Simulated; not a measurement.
# Thickness series of a CoSi2/CaF2/CoSi2 junction, part 5 of 6

How fast does the current through CoSi2/CaF2/CoSi2 fall with each added layer? Both electrodes are CoSi2 fluorite(111) turned by 180 degrees (type B); the barrier is CaF2 fluorite(111) (whole trilayers). In the first transport cell, after relaxation, the nearest pair of electrode and barrier is Si–F at 2.73 Å, along the normal, too long for a bond, at the lower face and Si–F at 2.73 Å, along the normal, too long for a bond, at the upper one. A gap without bonds adds to the barrier. All share a net of side 3.79 Å, which strains the lower electrode by +0.0 % and the barrier by -2.7 %, against typed lattice constants near PBE's. The first steps treat the bulk electrodes alone.

PBE DFT, plane waves, PAW files (the session's first sound run).

So far, transmission at the Fermi level (a spin, zone mean): step 4 (the open system: T(E)) 2.0e-7; step 5 (conductance, atomic planes in the barrier 6, gap between the electrodes 10.38 Å) 1.8e-5; step 6 (conductance, 61 atoms) 2.7e-7.

### 7. Conductance on a fine mesh, atomic planes in the barrier 12, gap between the electrodes 16.92 Å

Level of this step: PBE DFT, plane waves, PAW files; ballistic transmission by layer matching between semi-infinite leads.

System of this step: CoSi2/CaF2/CoSi2. The cell holds 64 atoms: 18 Co, 34 Si, 8 F and 4 Ca. Cell: a = 3.790 Å, b = 3.790 Å, c = 81.735 Å, α = 90.0°, β = 90.0°, γ = 120.0°. Regions: left electrode, 26 atoms (9 Co and 17 Si); barrier, 12 atoms (8 F and 4 Ca); right electrode, 26 atoms (17 Si and 9 Co). Vacuum lies along c.

Barrier layers are added or taken out in the middle, and the relaxed faces stay.

input.yaml

```yaml
crystal:
  lattice:
    - [3.79, 0.0, 0.0]
    - [-1.895, 3.2822362803, 0.0]
    - [0.0, 0.0, 81.7352447332]
  atoms:
    - { symbol: Co, position: [0.33333333, 0.66666667, 0.0856423691] }
    - { symbol: Si, position: [0.0, 0.0, 0.095075541] }
    - { symbol: Si, position: [0.33333333, 0.66666667, 0.1140342294] }
    - { symbol: Co, position: [0.0, 0.0, 0.1234674013] }
    - { symbol: Si, position: [0.66666667, 0.33333333, 0.1329005732] }
    - { symbol: Si, position: [0.0, 0.0, 0.1518592616] }
    - { symbol: Co, position: [0.66666667, 0.33333333, 0.1612924335] }
    - { symbol: Si, position: [0.33333333, 0.66666667, 0.1707256054] }
    - { symbol: Si, position: [0.66666667, 0.33333333, 0.1896842938] }
    - { symbol: Co, position: [0.33333333, 0.66666667, 0.1991174657] }
    - { symbol: Si, position: [0.0, 0.0, 0.2085506376] }
    - { symbol: Si, position: [0.33333333, 0.66666667, 0.2275093261] }
    - { symbol: Co, position: [0.0, 0.0, 0.236942498] }
    - { symbol: Si, position: [0.66666667, 0.33333333, 0.2463756699] }
    - { symbol: Si, position: [0.0, 0.0, 0.2653343583] }
    - { symbol: Co, position: [0.66666667, 0.33333333, 0.2747675302] }
    - { symbol: Si, position: [0.33333333, 0.66666667, 0.2842007021] }
    - { symbol: Si, position: [0.66666667, 0.33333333, 0.3031593905] }
    - { symbol: Co, position: [0.33333333, 0.66666667, 0.3125925624] }
    - { symbol: Si, position: [0.0, 0.0, 0.3220257343] }
    - { symbol: Si, position: [0.33333333, 0.66666667, 0.3409844227] }
    - { symbol: Co, position: [0.0, 0.0, 0.3504175946] }
    - { symbol: Si, position: [0.66666667, 0.33333333, 0.3598507665] }
    - { symbol: Si, position: [0.0, 0.0, 0.3788094549] }
    - { symbol: Co, position: [0.66666667, 0.33333333, 0.3882426268] }
    - { symbol: Si, position: [0.33333333, 0.66666667, 0.3965215278] }
    - { symbol: F, position: [0.33333333, 0.66666667, 0.4298645889] }
    - { symbol: Ca, position: [0.66666667, 0.33333333, 0.4400101997] }
    - { symbol: F, position: [0.0, 0.0, 0.4502990481] }
    - { symbol: F, position: [0.66666667, 0.33333333, 0.4697103989] }
    - { symbol: Ca, position: [0.0, 0.0, 0.4800022903] }
    - { symbol: F, position: [0.33333333, 0.66666667, 0.49029424] }
    - { symbol: F, position: [0.0, 0.0, 0.5097055685] }
    - { symbol: Ca, position: [0.33333333, 0.66666667, 0.5199974599] }
    - { symbol: F, position: [0.66666667, 0.33333333, 0.5302894096] }
    - { symbol: F, position: [0.33333333, 0.66666667, 0.5497007381] }
    - { symbol: Ca, position: [0.66666667, 0.33333333, 0.5599895904] }
    - { symbol: F, position: [0.0, 0.0, 0.5701351134] }
    - { symbol: Si, position: [0.0, 0.0, 0.6034784679] }
    - { symbol: Co, position: [0.66666667, 0.33333333, 0.6117573732] }
    - { symbol: Si, position: [0.33333333, 0.66666667, 0.6211905451] }
    - { symbol: Si, position: [0.66666667, 0.33333333, 0.6401492335] }
    - { symbol: Co, position: [0.33333333, 0.66666667, 0.6495824054] }
    - { symbol: Si, position: [0.0, 0.0, 0.6590155773] }
    - { symbol: Si, position: [0.33333333, 0.66666667, 0.6779742657] }
    - { symbol: Co, position: [0.0, 0.0, 0.6874074376] }
    - { symbol: Si, position: [0.66666667, 0.33333333, 0.6968406095] }
    - { symbol: Si, position: [0.0, 0.0, 0.7157992979] }
    - { symbol: Co, position: [0.66666667, 0.33333333, 0.7252324698] }
    - { symbol: Si, position: [0.33333333, 0.66666667, 0.7346656417] }
    - { symbol: Si, position: [0.66666667, 0.33333333, 0.7536243301] }
    - { symbol: Co, position: [0.33333333, 0.66666667, 0.763057502] }
    - { symbol: Si, position: [0.0, 0.0, 0.7724906739] }
    - { symbol: Si, position: [0.33333333, 0.66666667, 0.7914493624] }
    - { symbol: Co, position: [0.0, 0.0, 0.8008825343] }
    - { symbol: Si, position: [0.66666667, 0.33333333, 0.8103157062] }
    - { symbol: Si, position: [0.0, 0.0, 0.8292743946] }
    - { symbol: Co, position: [0.66666667, 0.33333333, 0.8387075665] }
    - { symbol: Si, position: [0.33333333, 0.66666667, 0.8481407384] }
    - { symbol: Si, position: [0.66666667, 0.33333333, 0.8670994268] }
    - { symbol: Co, position: [0.33333333, 0.66666667, 0.8765325987] }
    - { symbol: Si, position: [0.0, 0.0, 0.8859657706] }
    - { symbol: Si, position: [0.33333333, 0.66666667, 0.904924459] }
    - { symbol: Co, position: [0.0, 0.0, 0.9143576309] }
kpoints:
  mp_grid: { grid: [8, 8, 1] }
scf:
  occupations: { method: fermi_dirac, width: 0.1 }
  max_iter: 150
hamiltonian:
  xc: pbe
output:
  transmission:
    kmesh: [24, 24]
    e_range: [-0.26, 0.27]
    de: 0.0375
    leads: [[11, 14], [50, 53]]
```

Launch:

```bash
$ dft run input.yaml --threads 8 --pin off --max-ram 24576MiB --backend cpu --events-out ev --progress --plain --runs-dir out
```

Numbers of over 12 decimals in the logs are rounded to 6 here.

What it wrote:

```text
[...]
Crystal: 64 atoms, lattice volume = 1016.760 Å³
Basis set: ecut = 420 eV, 19905 PW (Γ)
Bands: 333, of which v1, the nominal top of the filled ones, is band 269 counted from 1 (268 counted from 0)
Symmetry: 12 space group operations
[...]
k-points: 10 of 64
[...]
channels       : 1.307292e0 a spin
[...]
slowest decay  : 0.0873 /Å at (0.3333, 0.2083)
[...]
filled         : 10.7 meV over the level at which it is neutral
    channels       : 1.307292e0 a spin
[...]
slowest decay  : 0.0873 /Å at (0.3333, 0.2083)
  junction   : crystal 0 to crystal 1, 20.91 to 60.82 Å
    transmission   : 2.873411e-9 a spin
[...]
resistance     : 5.6265e5 Ω µm² beyond half of each lead's own
[key lines of the parts left out:]
SCF converged after 12 iterations
Free energy (F): -127665.606452 eV
Fermi energy:    8.868668 eV
```

The job ended after 2.9 min (8 threads of Arm Neoverse V2, shared host; peak memory 13 GiB).

One spin. The transmission, zone mean by energy, zero at the Fermi level:

| energy (eV) | transmission, zone mean |
| --- | --- |
| -0.260 | 1.9e-9 |
| -0.223 | 2.1e-9 |
| -0.185 | 2.2e-9 |
| -0.147 | 2.3e-9 |
| -0.110 | 2.4e-9 |
| -0.072 | 2.6e-9 |
| -0.035 | 2.7e-9 |
| 0.003 | 2.9e-9 |
| 0.040 | 2.9e-9 |
| 0.077 | 3.1e-9 |
| 0.115 | 3.4e-9 |
| 0.152 | 3.5e-9 |
| 0.190 | 3.6e-9 |
| 0.228 | 3.8e-9 |
| 0.265 | 4.2e-9 |

G = 1.8e6 S/m² (1/G = 5.6e5 Ω µm²), 0.012 times the step before of this kind. The largest error estimate is 6.6 %, from the mesh across the current. In the worse lead the potential repeats within 7.2 meV, which the program lets pass.

### 8. Conductance, atomic planes in the barrier 18, gap between the electrodes 23.45 Å

System of this step: CoSi2/CaF2/CoSi2. The cell holds 70 atoms: 18 Co, 34 Si, 12 F and 6 Ca. Cell: a = 3.790 Å, b = 3.790 Å, c = 88.273 Å, α = 90.0°, β = 90.0°, γ = 120.0°. Regions: left electrode, 26 atoms (9 Co and 17 Si); barrier, 18 atoms (12 F and 6 Ca); right electrode, 26 atoms (17 Si and 9 Co). Vacuum lies along c.

Barrier layers are added or taken out in the middle, and the relaxed faces stay.

input.yaml

```yaml
crystal:
  lattice:
    - [3.79, 0.0, 0.0]
    - [-1.895, 3.2822362803, 0.0]
    - [0.0, 0.0, 88.2732746848]
  atoms:
    - { symbol: Co, position: [0.33333333, 0.66666667, 0.0792991993] }
    - { symbol: Si, position: [0.0, 0.0, 0.0880336958] }
    - { symbol: Si, position: [0.33333333, 0.66666667, 0.105588194] }
    - { symbol: Co, position: [0.0, 0.0, 0.1143226905] }
    - { symbol: Si, position: [0.66666667, 0.33333333, 0.1230571871] }
    - { symbol: Si, position: [0.0, 0.0, 0.1406116852] }
    - { symbol: Co, position: [0.66666667, 0.33333333, 0.1493461818] }
    - { symbol: Si, position: [0.33333333, 0.66666667, 0.1580806784] }
    - { symbol: Si, position: [0.66666667, 0.33333333, 0.1756351765] }
    - { symbol: Co, position: [0.33333333, 0.66666667, 0.1843696731] }
    - { symbol: Si, position: [0.0, 0.0, 0.1931041696] }
    - { symbol: Si, position: [0.33333333, 0.66666667, 0.2106586678] }
    - { symbol: Co, position: [0.0, 0.0, 0.2193931643] }
    - { symbol: Si, position: [0.66666667, 0.33333333, 0.2281276609] }
    - { symbol: Si, position: [0.0, 0.0, 0.245682159] }
    - { symbol: Co, position: [0.66666667, 0.33333333, 0.2544166556] }
    - { symbol: Si, position: [0.33333333, 0.66666667, 0.2631511521] }
    - { symbol: Si, position: [0.66666667, 0.33333333, 0.2807056503] }
    - { symbol: Co, position: [0.33333333, 0.66666667, 0.2894401468] }
    - { symbol: Si, position: [0.0, 0.0, 0.2981746434] }
    - { symbol: Si, position: [0.33333333, 0.66666667, 0.3157291415] }
    - { symbol: Co, position: [0.0, 0.0, 0.3244636381] }
    - { symbol: Si, position: [0.66666667, 0.33333333, 0.3331981347] }
    - { symbol: Si, position: [0.0, 0.0, 0.3507526328] }
    - { symbol: Co, position: [0.66666667, 0.33333333, 0.3594871294] }
    - { symbol: Si, position: [0.33333333, 0.66666667, 0.367152847] }
    - { symbol: F, position: [0.33333333, 0.66666667, 0.3980263279] }
    - { symbol: Ca, position: [0.66666667, 0.33333333, 0.407420496] }
    - { symbol: F, position: [0.0, 0.0, 0.4169472928] }
    - { symbol: F, position: [0.66666667, 0.33333333, 0.4349209264] }
    - { symbol: Ca, position: [0.0, 0.0, 0.4444505408] }
    - { symbol: F, position: [0.33333333, 0.66666667, 0.4539802091] }
    - { symbol: F, position: [0.0, 0.0, 0.4719538221] }
    - { symbol: Ca, position: [0.33333333, 0.66666667, 0.4814834365] }
    - { symbol: F, position: [0.66666667, 0.33333333, 0.4910131048] }
    - { symbol: F, position: [0.33333333, 0.66666667, 0.5089867179] }
    - { symbol: Ca, position: [0.66666667, 0.33333333, 0.5185163322] }
    - { symbol: F, position: [0.0, 0.0, 0.5280460005] }
    - { symbol: F, position: [0.66666667, 0.33333333, 0.5460196136] }
    - { symbol: Ca, position: [0.0, 0.0, 0.555549228] }
    - { symbol: F, position: [0.33333333, 0.66666667, 0.5650788963] }
    - { symbol: F, position: [0.0, 0.0, 0.5830525093] }
    - { symbol: Ca, position: [0.33333333, 0.66666667, 0.5925793096] }
    - { symbol: F, position: [0.66666667, 0.33333333, 0.6019733964] }
    - { symbol: Si, position: [0.66666667, 0.33333333, 0.632847149] }
    - { symbol: Co, position: [0.33333333, 0.66666667, 0.6405128706] }
    - { symbol: Si, position: [0.0, 0.0, 0.6492473672] }
    - { symbol: Si, position: [0.33333333, 0.66666667, 0.6668018653] }
    - { symbol: Co, position: [0.0, 0.0, 0.6755363619] }
    - { symbol: Si, position: [0.66666667, 0.33333333, 0.6842708585] }
    - { symbol: Si, position: [0.0, 0.0, 0.7018253566] }
    - { symbol: Co, position: [0.66666667, 0.33333333, 0.7105598532] }
    - { symbol: Si, position: [0.33333333, 0.66666667, 0.7192943497] }
    - { symbol: Si, position: [0.66666667, 0.33333333, 0.7368488479] }
    - { symbol: Co, position: [0.33333333, 0.66666667, 0.7455833444] }
    - { symbol: Si, position: [0.0, 0.0, 0.754317841] }
    - { symbol: Si, position: [0.33333333, 0.66666667, 0.7718723391] }
    - { symbol: Co, position: [0.0, 0.0, 0.7806068357] }
    - { symbol: Si, position: [0.66666667, 0.33333333, 0.7893413322] }
    - { symbol: Si, position: [0.0, 0.0, 0.8068958304] }
    - { symbol: Co, position: [0.66666667, 0.33333333, 0.8156303269] }
    - { symbol: Si, position: [0.33333333, 0.66666667, 0.8243648235] }
    - { symbol: Si, position: [0.66666667, 0.33333333, 0.8419193216] }
    - { symbol: Co, position: [0.33333333, 0.66666667, 0.8506538182] }
    - { symbol: Si, position: [0.0, 0.0, 0.8593883148] }
    - { symbol: Si, position: [0.33333333, 0.66666667, 0.8769428129] }
    - { symbol: Co, position: [0.0, 0.0, 0.8856773095] }
    - { symbol: Si, position: [0.66666667, 0.33333333, 0.894411806] }
    - { symbol: Si, position: [0.0, 0.0, 0.9119663042] }
    - { symbol: Co, position: [0.66666667, 0.33333333, 0.9207008007] }
kpoints:
  mp_grid: { grid: [8, 8, 1] }
scf:
  occupations: { method: fermi_dirac, width: 0.1 }
  max_iter: 150
hamiltonian:
  xc: pbe
output:
  transmission:
    kmesh: [24, 24]
    e_range: [-0.26, 0.27]
    de: 0.0375
    leads: [[11, 14], [56, 59]]
```

What it wrote:

```text
[...]
Crystal: 70 atoms, lattice volume = 1098.091 Å³
Basis set: ecut = 420 eV, 21535 PW (Γ)
Bands: 363, of which v1, the nominal top of the filled ones, is band 293 counted from 1 (292 counted from 0)
Symmetry: 12 space group operations
[...]
k-points: 10 of 64
[...]
channels       : 1.307292e0 a spin
[...]
slowest decay  : 0.0874 /Å at (0.3333, 0.2083)
[...]
filled         : 10.8 meV over the level at which it is neutral
    channels       : 1.307292e0 a spin
[...]
slowest decay  : 0.0874 /Å at (0.3333, 0.2083)
  junction   : crystal 0 to crystal 1, 20.91 to 67.36 Å
    transmission   : 1.288815e-12 a spin
[...]
resistance     : 1.2479e9 Ω µm² beyond half of each lead's own
[key lines of the parts left out:]
SCF converged after 12 iterations
Free energy (F): -134545.177904 eV
Fermi energy:    8.763830 eV
```

The job ended after 3.3 min (8 threads; peak memory 14 GiB; 22 min of CPU time).

G = 801 S/m² (1/G = 1.2e9 Ω µm²), 4.5e-4 times the step before of this kind. The largest error estimate is 12 %, from the mesh across the current. In the worse lead the potential repeats within 7.2 meV, which the program lets pass.

(Part 5 of 6 ends here.)

[Logs are printed without paths, hosts, clocks, repeated set-up lines and the standing remarks that a program may print on its own settings, such as how far it seeks lower states.]

[Hosts, paths, dates, database ids (printed as entryN), source tags and the programs' standing remarks are cut or masked in the printed files.]
